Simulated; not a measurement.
**OH on Fe(110): change of the work function**

Aim: the work function of Fe(110) at several coverages of OH (top site), and the dipole that each adsorbate carries.

Calculated with an electronic-structure code; plane-wave DFT, LDA, built-in PAW.

### Step 1. The structure

The cell holds 4 atoms: 4 Fe. Its edges and angles: a = 2.485 Å, b = 2.485 Å, c = 24.088 Å, α = 90.0°, β = 90.0°, γ = 70.5°. Vacuum lies along c.

### Step 2. The clean slab

The bare slab comes first, as the zero from which every change is counted. The two lowest layers are held at bulk places and the upper ones relax. The dipole correction removes the false field that a one-sided slab makes across the periodic vacuum, so each face gets a flat vacuum level of its own.

The input, input.yaml:

```yaml
crystal:
  lattice:
    - [2.029396462, -1.435, 0.0]
    - [2.029396462, 1.435, 0.0]
    - [0.0, 0.0, 24.088189386]
  atoms:
    - { symbol: Fe, position: [0.0, 0.0, 0.3736270857], spin: 2.5 }
    - { symbol: Fe, position: [0.5, 0.5, 0.4578756952], spin: 2.5 }
    - { symbol: Fe, position: [0.0, 0.0, 0.5421243048], spin: 2.5 }
    - { symbol: Fe, position: [0.5, 0.5, 0.6263729143], spin: 2.5 }
magnetization:
  spin_polarized: true
kpoints:
  mp_grid: { grid: [13, 13, 1] }
hamiltonian:
  xc: lda
scf:
  occupations: { method: fermi_dirac, width: 0.1 }
  convergence: { dr2_threshold: 1.0e-08 }
efield:
  axis: 3
  dipole_correction: true
  ramp_position: 0.97
  ramp_width: 0.06
relax:
  f_tol: 0.02
  max_steps: 60
  constraints: [{ sites: [0, 1] }]
output:
  write_potential: true
  write_density: true
  volumetric_format: npy
```

Command:

```bash
$ dft run input.yaml --threads 4 --pin off --max-ram 12288MiB --backend cpu --events-out ev --progress --plain --runs-dir out
```

Numbers of over 12 decimals in the logs are rounded to 6 here.

The program printed:

```text
Engine: dft, aarch64-unknown-linux-gnu
Pseudopotentials: kind: paw
Pseudopotential: Fe, paw, valence charge 16, recommended cutoff 420 eV (normal), Fe.paw
Functional definition: SPW92
  exchange = slater_x
  correlation = pw_c
Crystal: 4 atoms, lattice volume = 140.298 Å³
Basis set: ecut = 420 eV, 2715 PW (Γ)
Bands: 45, of which v1, the nominal top of the filled ones, is band 32 counted from 1 (31 counted from 0)
Symmetry: 4 space group operations
k-points: 49 of 169
Non-local potential: Fe, projectors of the file, l = 0: 3, l = 1: 2, l = 2: 3, l = 3: 1
PAW form: soft (Blöchl's): semilocal exchange-correlation on the pseudo side does not see the compensation charge
PAW frozen core: Fe, regenerated for the run's functional, and the local potential with it (the file was generated under x = pbe(κ = 0.804, μ = 0.219515), c = pbe(β = 0.066725))
PAW one-centre angular grid: Fe, 590 points (default); XC on 64 Gauss nodes
Initial density: superposition of atomic densities (neutral atoms: chi_scale 0, normalization atom)
Starting moments: Σ|m| = 10 μB on 4 of 4 sites
Initial wavefunctions: pseudopotential atomic-orbital guess
Functional: x = slater, c = lda
SCF iter   1: F=—  HF=-17676.837258 eV  |F-HF|=—  |Δ(HF+E_count)|=         —  Δρ=4.25e-2 (↑2.19e-2 ↓4.25e-2)  dr2=9.09e0  dr2_m=3.77e-1  M=9.508 μB ∫|m|=9.575 μB  β_m=1.00  ethr=3.10e-3  p=0.000 e·Å  D=4.69e-13 V/Å  ΔV_dip=-0.00 eV  dr2_dipole=1.18e-8  V_vac-E_F(+/−)=7.83/7.83 eV  ⟨swp⟩=11.6  Hψ=23829  notcnv=0  defer=47
Mixer restart at iter 1: flushing history
efield: sawtooth ramp at fractional position 0.9700 (set: `efield.ramp_position`, or a place that a band, a saddle search or an elastic batch's reference lends), width 0.0600; the density the first Hamiltonian is built on has a dipole p = 0.000 e·Å; the dipole correction subtracts the counter field D = 4.69e-13 V/Å, which shifts the + side's vacuum level by -0.00 eV against the − side's; the planar-averaged density in the ramp window peaks in size at 7.9e-6 e/Å³
preconditioner: auto → LDOS  [metal: Δε(μ)=0.005 eV  Ē_g=6.694 eV  σ=0.100 eV  W_gap=0.01  n_scr=18 (ndim 8)  ℏωp=17.7 eV  f_vac=0.593  D(μ)=5.29/eV (n_scr^D=20)]
spin=Collinear: LDOS preconditioning applied to the charge; magnetization (m = ρ↑ − ρ↓) channel mixes plain (no charge-response kernel on spin).
SCF iter   2: F=—  HF=-17675.070384 eV  |F-HF|=—  |Δ(HF+E_count)|=    1.77e0  Δρ=1.24e-2 (↑1.24e-2 ↓8.62e-3)  dr2=7.97e-1  dr2_m=7.98e-2  M=9.594 μB ∫|m|=9.767 μB  β_m=0.32  ethr=3.10e-3  p=-0.000 e·Å  D=-1.31e-5 V/Å  ΔV_dip=0.00 eV  dr2_dipole=1.16e-5  V_vac-E_F(+/−)=6.69/6.69 eV  ⟨swp⟩=3.2  Hψ=9423  notcnv=0  defer=173
density mixer auto → msr1: a metal under ldos (density of states about μ 3.08 of a free-electron gas's, 18 screened modes)
SCF iter   3: F=—  HF=-17676.032165 eV  |F-HF|=—  |Δ(HF+E_count)|=   9.62e-1  Δρ=6.44e-3 (↑6.44e-3 ↓4.88e-3)  dr2=1.33e-1  dr2_m=2.55e-2  M=9.571 μB ∫|m|=9.767 μB  β_m=0.46  ethr=1.25e-3  p=-0.000 e·Å  D=-7.43e-5 V/Å  ΔV_dip=0.00 eV  dr2_dipole=6.18e-8  V_vac-E_F(+/−)=6.07/6.07 eV  ⟨swp⟩=2.9  Hψ=7425  notcnv=0  defer=173
SCF iter   4: F=—  HF=-17676.915013 eV  |F-HF|=—  |Δ(HF+E_count)|=         —  Δρ=8.48e-3 (↑8.48e-3 ↓5.01e-3)  dr2=3.34e-2  dr2_m=5.47e-2  M=9.808 μB ∫|m|=10.020 μB  β_m=0.46  ethr=2.07e-4  p=-0.000 e·Å  D=-6.70e-5 V/Å  ΔV_dip=0.00 eV  dr2_dipole=4.92e-7  V_vac-E_F(+/−)=5.44/5.43 eV  ⟨swp⟩=3.4  Hψ=8821  notcnv=0  defer=175
SCF iter   5: F=—  HF=-17677.094333 eV  |F-HF|=—  |Δ(HF+E_count)|=   1.79e-1  Δρ=4.75e-3 (↑4.75e-3 ↓3.16e-3)  dr2=1.02e-2  dr2_m=1.84e-2  M=9.844 μB ∫|m|=10.055 μB  β_m=0.73  ethr=5.22e-5  p=-0.000 e·Å  D=-6.27e-5 V/Å  ΔV_dip=0.00 eV  dr2_dipole=2.96e-6  V_vac-E_F(+/−)=5.26/5.26 eV  ⟨swp⟩=3.0  Hψ=9357  notcnv=0  defer=188
SCF iter   6: F=—  HF=-17677.146829 eV  |F-HF|=—  |Δ(HF+E_count)|=   5.25e-2  Δρ=1.64e-3 (↑1.64e-3 ↓4.42e-4)  dr2=4.48e-3  dr2_m=1.10e-3  M=9.909 μB ∫|m|=10.121 μB  β_m=0.76  ethr=1.59e-5  p=0.000 e·Å  D=3.40e-5 V/Å  ΔV_dip=-0.00 eV  dr2_dipole=1.96e-6  V_vac-E_F(+/−)=5.13/5.13 eV  ⟨swp⟩=2.6  Hψ=8688  notcnv=0  defer=189
SCF iter   7: F=—  HF=-17677.145711 eV  |F-HF|=—  |Δ(HF+E_count)|=   1.12e-3  Δρ=1.48e-3 (↑1.48e-3 ↓4.23e-4)  dr2=3.11e-3  dr2_m=5.63e-4  M=9.879 μB ∫|m|=10.093 μB  β_m=0.60  ethr=7.00e-6  p=-0.000 e·Å  D=-3.35e-5 V/Å  ΔV_dip=0.00 eV  dr2_dipole=2.18e-6  V_vac-E_F(+/−)=5.09/5.08 eV  ⟨swp⟩=2.2  Hψ=8449  notcnv=0  defer=189
SCF iter   8: F=—  HF=-17677.145868 eV  |F-HF|=—  |Δ(HF+E_count)|=   1.58e-4  Δρ=6.58e-4 (↑6.58e-4 ↓1.89e-4)  dr2=5.53e-4  dr2_m=1.18e-4  M=9.884 μB ∫|m|=10.098 μB  β_m=0.80  ethr=4.86e-6  p=-0.000 e·Å  D=-1.07e-5 V/Å  ΔV_dip=0.00 eV  dr2_dipole=2.37e-8  V_vac-E_F(+/−)=5.09/5.09 eV  ⟨swp⟩=2.1  Hψ=5646  notcnv=0  defer=187
SCF iter   9: F=—  HF=-17677.146022 eV  |F-HF|=—  |Δ(HF+E_count)|=   1.53e-4  Δρ=1.74e-4 (↑1.74e-4 ↓5.02e-5)  dr2=5.36e-5  dr2_m=8.65e-6  M=9.886 μB ∫|m|=10.100 μB  β_m=0.74  ethr=8.64e-7  p=-0.000 e·Å  D=-1.59e-5 V/Å  ΔV_dip=0.00 eV  dr2_dipole=4.03e-7  V_vac-E_F(+/−)=5.09/5.09 eV  ⟨swp⟩=2.6  Hψ=7451  notcnv=0  defer=186
SCF iter  10: F=—  HF=-17677.146032 eV  |F-HF|=—  |Δ(HF+E_count)|=   1.06e-5  Δρ=4.53e-5 (↑4.53e-5 ↓2.14e-5)  dr2=6.93e-6  dr2_m=4.52e-7  M=9.887 μB ∫|m|=10.101 μB  β_m=0.63  ethr=8.37e-8  p=0.000 e·Å  D=5.67e-6 V/Å  ΔV_dip=-0.00 eV  dr2_dipole=1.84e-8  V_vac-E_F(+/−)=5.09/5.09 eV  ⟨swp⟩=2.1  Hψ=6744  notcnv=0  defer=186
SCF iter  11: F=—  HF=-17677.146033 eV  |F-HF|=—  |Δ(HF+E_count)|=   3.20e-7  Δρ=2.86e-5 (↑2.86e-5 ↓1.39e-5)  dr2=1.91e-6  dr2_m=3.84e-7  M=9.888 μB ∫|m|=10.102 μB  β_m=0.54  ethr=1.08e-8  p=-0.000 e·Å  D=-5.44e-6 V/Å  ΔV_dip=0.00 eV  dr2_dipole=1.16e-7  V_vac-E_F(+/−)=5.09/5.09 eV  ⟨swp⟩=2.9  Hψ=8620  notcnv=0  defer=186
SCF iter  12: F=—  HF=-17677.146032 eV  |F-HF|=—  |Δ(HF+E_count)|=   3.93e-7  Δρ=7.63e-6 (↑4.19e-6 ↓7.63e-6)  dr2=3.47e-7  dr2_m=1.99e-8  M=9.887 μB ∫|m|=10.102 μB  β_m=0.63  ethr=2.98e-9  p=0.000 e·Å  D=1.56e-6 V/Å  ΔV_dip=-0.00 eV  dr2_dipole=7.98e-9  V_vac-E_F(+/−)=5.09/5.09 eV  ⟨swp⟩=2.0  Hψ=5871  notcnv=0  defer=186
SCF iter  13: F=—  HF=-17677.146032 eV  |F-HF|=—  |Δ(HF+E_count)|=   1.00e-7  Δρ=2.26e-6 (↑1.91e-6 ↓2.26e-6)  dr2=1.74e-8  dr2_m=9.72e-10  M=9.888 μB ∫|m|=10.102 μB  β_m=0.74  ethr=5.42e-10  p=0.000 e·Å  D=1.02e-7 V/Å  ΔV_dip=-0.00 eV  dr2_dipole=2.06e-10  V_vac-E_F(+/−)=5.09/5.09 eV  ⟨swp⟩=1.9  Hψ=5619  notcnv=0  defer=186
[...]
preconditioner: auto → LDOS  [metal: Δε(μ)=0.004 eV  Ē_g=6.400 eV  σ=0.100 eV  W_gap=0.01  n_scr=12 (ndim 8)  ℏωp=17.7 eV  f_vac=0.620  D(μ)=5.31/eV (n_scr^D=20)]
spin=Collinear: LDOS preconditioning applied to the charge; magnetization (m = ρ↑ − ρ↓) channel mixes plain (no charge-response kernel on spin).
SCF iter   2: F=—  HF=-17677.311372 eV  |F-HF|=—  |Δ(HF+E_count)|=   1.24e-4  Δρ=1.53e-4 (↑1.53e-4 ↓1.24e-4)  dr2=3.52e-4  dr2_m=3.66e-6  M=9.285 μB ∫|m|=9.470 μB  β_m=0.34  ethr=1.40e-6  p=0.002 e·Å  D=2.20e-3 V/Å  ΔV_dip=-0.05 eV  dr2_dipole=1.34e-4  V_vac-E_F(+/−)=5.04/5.09 eV  ⟨swp⟩=2.0  Hψ=6097  notcnv=0  defer=196
density mixer auto → msr1: a metal under ldos (density of states about μ 2.98 of a free-electron gas's, 18 screened modes)
SCF iter   3: F=—  HF=-17677.311363 eV  |F-HF|=—  |Δ(HF+E_count)|=   9.13e-6  Δρ=1.11e-4 (↑1.11e-4 ↓6.05e-5)  dr2=7.93e-5  dr2_m=4.49e-6  M=9.286 μB ∫|m|=9.471 μB  β_m=0.55  ethr=5.50e-7  p=0.002 e·Å  D=2.13e-3 V/Å  ΔV_dip=-0.05 eV  dr2_dipole=2.31e-5  V_vac-E_F(+/−)=5.04/5.09 eV  ⟨swp⟩=1.7  Hψ=4845  notcnv=0  defer=196
SCF iter   4: F=—  HF=-17677.311380 eV  |F-HF|=—  |Δ(HF+E_count)|=   1.69e-5  Δρ=1.05e-4 (↑1.05e-4 ↓4.89e-5)  dr2=2.47e-5  dr2_m=6.61e-6  M=9.284 μB ∫|m|=9.470 μB  β_m=0.50  ethr=1.24e-7  p=0.002 e·Å  D=2.21e-3 V/Å  ΔV_dip=-0.05 eV  dr2_dipole=5.80e-6  V_vac-E_F(+/−)=5.04/5.09 eV  ⟨swp⟩=1.9  Hψ=5468  notcnv=0  defer=196
SCF iter   5: F=—  HF=-17677.311383 eV  |F-HF|=—  |Δ(HF+E_count)|=   2.59e-6  Δρ=2.18e-5 (↑2.18e-5 ↓1.79e-5)  dr2=1.43e-6  dr2_m=4.08e-7  M=9.284 μB ∫|m|=9.470 μB  β_m=0.54  ethr=3.85e-8  p=0.002 e·Å  D=2.21e-3 V/Å  ΔV_dip=-0.05 eV  dr2_dipole=1.37e-9  V_vac-E_F(+/−)=5.03/5.09 eV  ⟨swp⟩=2.1  Hψ=6182  notcnv=0  defer=196
SCF iter   6: F=—  HF=-17677.311384 eV  |F-HF|=—  |Δ(HF+E_count)|=   1.02e-6  Δρ=8.15e-6 (↑7.65e-6 ↓8.15e-6)  dr2=4.20e-7  dr2_m=5.65e-8  M=9.284 μB ∫|m|=9.470 μB  β_m=0.61  ethr=2.23e-9  p=0.002 e·Å  D=2.24e-3 V/Å  ΔV_dip=-0.05 eV  dr2_dipole=3.64e-8  V_vac-E_F(+/−)=5.03/5.09 eV  ⟨swp⟩=2.5  Hψ=7596  notcnv=0  defer=196
SCF iter   7: F=—  HF=-17677.311384 eV  |F-HF|=—  |Δ(HF+E_count)|=   5.25e-7  Δρ=7.31e-6 (↑7.31e-6 ↓3.87e-6)  dr2=9.21e-8  dr2_m=2.75e-8  M=9.284 μB ∫|m|=9.469 μB  β_m=0.58  ethr=6.57e-10  p=0.002 e·Å  D=2.25e-3 V/Å  ΔV_dip=-0.05 eV  dr2_dipole=9.54e-9  V_vac-E_F(+/−)=5.03/5.09 eV  ⟨swp⟩=2.0  Hψ=6165  notcnv=0  defer=196
SCF iter   8: F=—  HF=-17677.311384 eV  |F-HF|=—  |Δ(HF+E_count)|=   1.15e-7  Δρ=3.83e-6 (↑3.83e-6 ↓1.95e-6)  dr2=2.04e-8  dr2_m=7.47e-9  M=9.284 μB ∫|m|=9.469 μB  β_m=0.57  ethr=1.44e-10  p=0.002 e·Å  D=2.26e-3 V/Å  ΔV_dip=-0.05 eV  dr2_dipole=2.64e-11  V_vac-E_F(+/−)=5.03/5.09 eV  ⟨swp⟩=3.4  Hψ=9411  notcnv=0  defer=196
SCF iter   9: F=—  HF=-17677.311384 eV  |F-HF|=—  |Δ(HF+E_count)|=   2.55e-9  Δρ=2.03e-6 (↑2.03e-6 ↓1.16e-6)  dr2=3.96e-9  dr2_m=2.96e-9  M=9.284 μB ∫|m|=9.469 μB  β_m=0.79  ethr=3.18e-11  p=0.002 e·Å  D=2.27e-3 V/Å  ΔV_dip=-0.05 eV  dr2_dipole=6.52e-10  V_vac-E_F(+/−)=5.03/5.09 eV  ⟨swp⟩=2.3  Hψ=5979  notcnv=0  defer=196
SCF iter  10: F=—  HF=-17677.311384 eV  |F-HF|=—  |Δ(HF+E_count)|=   5.33e-9  Δρ=1.69e-6 (↑1.69e-6 ↓1.54e-6)  dr2=1.58e-8  dr2_m=2.46e-10  M=9.284 μB ∫|m|=9.469 μB  β_m=0.63  ethr=6.19e-12  p=0.002 e·Å  D=2.27e-3 V/Å  ΔV_dip=-0.05 eV  dr2_dipole=1.98e-9  V_vac-E_F(+/−)=5.03/5.09 eV  ⟨swp⟩=2.6  Hψ=7702  notcnv=0  defer=196
SCF iter  11: F=-17677.311384 eV  HF=-17677.311384 eV  |F-HF|=2.51e-9  |Δ(HF+E_count)|=   1.06e-9  Δρ=6.35e-7 (↑5.28e-7 ↓6.35e-7)  dr2=2.44e-9  dr2_m=1.00e-10  M=9.284 μB ∫|m|=9.469 μB  ethr=6.19e-12  p=0.002 e·Å  D=2.27e-3 V/Å  ΔV_dip=-0.05 eV  dr2_dipole=2.59e-10  V_vac-E_F(+/−)=5.03/5.09 eV  ⟨swp⟩=6.8  Hψ=26736  notcnv=0
SCF 4 converged in 11 iterations: F = -17677.311384 eV  dr2 = 2.44e-9
relax step   4: F+E_penalty+E_count = -17677.31138424 eV  Δ(F+E_penalty+E_count) = -1.468e-4 eV  max|allowed force component| = 2.695e-3 eV/Å  Δτ_max = 0.0075 Å  (11 SCF iters, accepted)
NSCF: frozen V_eff on 49 k-points
the band table was solved once a step of the walk had ended and its energy, with any forces and stress, was formed, with the checks that follow a solve (22993 applications of the Hamiltonian). They found nothing against the state; the energy, forces and stress were not computed again (output.eigenvalues in the input reference)
WARN: The output density's exchange-correlation potential varies sharply where the density is thin. Do not read a vacuum level from v_tot or v_xc, or from such a field of the output density. On a cell that repeats whose density bears no net charge and no dipole along the vacuum's axis use v_es (v_loc + v_h of the components); under efield.dipole_correction with no amplitude use v_es + v_field, which holds any externa [...]
SCF converged after 11 iterations
Magnetization: 9.2839 μB (36.6420 up, 27.3580 down)
Absolute magnetization: 9.4694 μB (∫|ρ↑−ρ↓|, with the PAW one-centre terms)
Spin contamination: 0.1151 ħ² per cell (⟨S²⟩ above its minimum at these occupations)
Per-site moments (μB) at R_I (Å): [(2.564622, 1.025266), (2.176360, 0.974819), (2.030190, 0.958534), (2.339763, 0.958534)]
Free energy (F): -17677.311384 eV
Harris-Foulkes:  -17677.311384 eV  (|F-HF|=2.51e-9)
Internal energy: -17677.140505 eV  (E = F + TS)
E sigma→0 (E₀):  -17677.225944 eV
Entropy (-TS):   -0.170880 eV (-42.720 meV/atom)
Fermi energy:    2.595477 eV
Dipole field:    D = 0.002242 V/Å  (p = 0.001738 e·Å, saw-weighted, corrected)
Work function:   Φ+ = 5.0317 eV   Φ− = 5.0857 eV
Levels:          The Fermi level and band energies are counted from a zero that moves with the ramp; work functions are not
--- Per-component energies (eV) ---
  E_band       = -1851.145615
  E_kinetic    = 1401.888341
  E_local      = -129878.771280  (includes V_loc(G=0)·N_el)
  E_nonlocal   = 896.714286
  E_hartree    = 63766.298223
  E_xc         = -465.039247
  E_vxc        = -601.816522  (∫ρ·V_xc dr)
  E_paw        = -5226.826375  (= ΣΔE_a)
  E_vpaw       = -1201.776692  (= ΣTr[D̂ρ^β])
  E_aug_tail   = 0.003172  (compensation charges beyond the density's cutoff)
  E_efield     = 0.000002  (sawtooth field / dipole correction)
  E_vefield    = 0.018125  (∫n·V_field dr)
  E_ewald      = 51826.986229
  E_core_change = 1.606143  (= ΣΔE_core)
  E_smearing   = -0.170880  (= −TS)
  E_closure    = 0.000000  (closes the sum)
  Σ components = -17677.311384   (vs F -17677.311384, Δ=0.00e0)
--- Forces (eV/Å), atoms counted from 1 ---
  atom   1  Fe     0.00000000     0.00000000     0.91377387
  atom   2  Fe     0.00000000     0.00000000    -0.91260436
  atom   3  Fe     0.00000000     0.00000000     0.00150573
  atom   4  Fe     0.00000000     0.00000000    -0.00269515
  max |Σ_I F_I| component: 1.99e-5 eV/Å
--- Band table (eV; the first three rows and the last of 98) ---
  k-point 0 ↑: bands = [... 28 lower, 0.9778, 1.3574, 1.4390, 1.5321, 1.5439, 1.5677, 1.6196, 1.6223, ... 9 higher]
  k-point 1 ↑: bands = [... 28 lower, 1.0880, 1.2026, 1.3120, 1.4214, 1.5006, 1.5392, 1.5889, 1.6507, ... 9 higher]
  k-point 2 ↑: bands = [... 28 lower, 0.9044, 1.0267, 1.2541, 1.2888, 1.4969, 1.5223, 1.5685, 1.6385, ... 9 higher]
  k-point 48 ↓: bands = [... 28 lower, 3.7362, 3.9390, 4.0151, 4.5426, 4.5720, 4.6179, 4.8353, 4.9677, ... 9 higher]
--- Relaxed structure (4 steps of the walk, 4 accepted, 0 SCFs on fresh bases) ---
  F+E_penalty+E_count = -17677.31138424 eV   max|allowed force component| = 2.695e-3 eV/Å
  atoms:
    - { symbol: Fe, position: [0.0, 0.0, 0.373627] }
    - { symbol: Fe, position: [0.5, 0.5, 0.457876] }
    - { symbol: Fe, position: [0.0, 0.0, 0.535824] }
    - { symbol: Fe, position: [0.5, 0.5, 0.611699] }
```

It took 1.9 min on 4 threads of Arm Neoverse V1, shared host; peak memory 0.72 GiB; 7.2 min of CPU time.

Step by step:

```
step  energy less that of the first step (eV)  largest force component (eV/Å)
   1                                   0.0000                          0.9123
   2                                  -0.1139                          0.5711
   3                                  -0.1652                          0.0416
   4                                  -0.1654                          0.0027
```

Forces are held to the 4 operations that the run works with; a distortion that breaks them can't arise in this run.

The atoms that moved most (Å):

```
atom     dx     dy      dz  length
 Fe4  0.000  0.000  -0.353   0.353
 Fe3  0.000  0.000  -0.152   0.152
```

This step gave:

| Property | Result |
| --- | --- |
| energy at zero smearing | -17677.2259 eV |
| total moment | 9.284 μB |
| site moments | 2.565, 2.176, 2.030, 2.340 μB |
| work function, upper face | 5.032 eV |
| work function, lower face | 5.086 eV |
| dipole along the normal | 0.001738 e·Å |
| step between the vacuum levels | -0.05398 eV |

Running mean over 2.029 Å of the planar mean; the ramp of the sawtooth is left out. The electron's electrostatic potential energy less the Fermi level by z:

z (Å), electron's electrostatic potential energy less the Fermi level (eV) and a bar from the least value:
```
      3.0        5.1 ##############################
      3.5        5.1 ##############################
      4.0        5.1 ##############################
      4.5        5.1 ##############################
      5.0        5.1 ##############################
      5.5        5.1 ##############################
      6.0        5.0 ##############################
      6.5        4.8 ##############################
      7.0        4.3 ############################
      7.5        2.0 ########################
      8.0       -2.9 ###############
      8.5       -7.6 #######
      9.0       -9.2 ####
      9.5       -9.3 ####
     10.0       -9.3 ####
     10.5       -9.3 ####
     11.0       -9.5 ###
     11.5      -10.4 ##
     12.0      -10.9 #
     12.5      -10.3 ##
     13.0      -10.0 ##
     13.5      -11.1 
     14.0      -11.3 
     14.5      -10.1 ##
     15.0       -8.8 #####
     15.5       -5.4 ###########
     16.0       -0.1 #####################
     16.5        3.5 ###########################
     17.0        4.6 #############################
     17.5        4.9 ##############################
     18.0        5.0 ##############################
     18.5        5.0 ##############################
     19.0        5.0 ##############################
     19.5        5.0 ##############################
     20.0        5.0 ##############################
     20.5        5.0 ##############################
     21.0        5.0 ##############################
```

Site moment by atom:

| atom | site moment (μB) |
| --- | --- |
| Fe1 | 2.56 |
| Fe2 | 2.18 |
| Fe3 | 2.03 |
| Fe4 | 2.34 |

The relaxation took 4 steps and lowered the energy by 0.17 eV; the largest force on the free atoms ends at 0.0027 eV/Å.

The work function of the upper face is 5.03 eV.

(Continued in part 2 of 6.)

[Logs are printed without paths, hosts, clocks, repeated set-up lines and the standing remarks that a program may print on its own settings, such as how far it seeks lower states.]

[Hosts, paths, dates, database ids (printed as entryN), source tags and the programs' standing remarks are cut or masked in the printed files.]

[Maps of the electrostatic potential energy from the program leave out the sawtooth potential of an applied field or a dipole correction, so their vacuum need not be flat; planar profiles and work functions include it.]
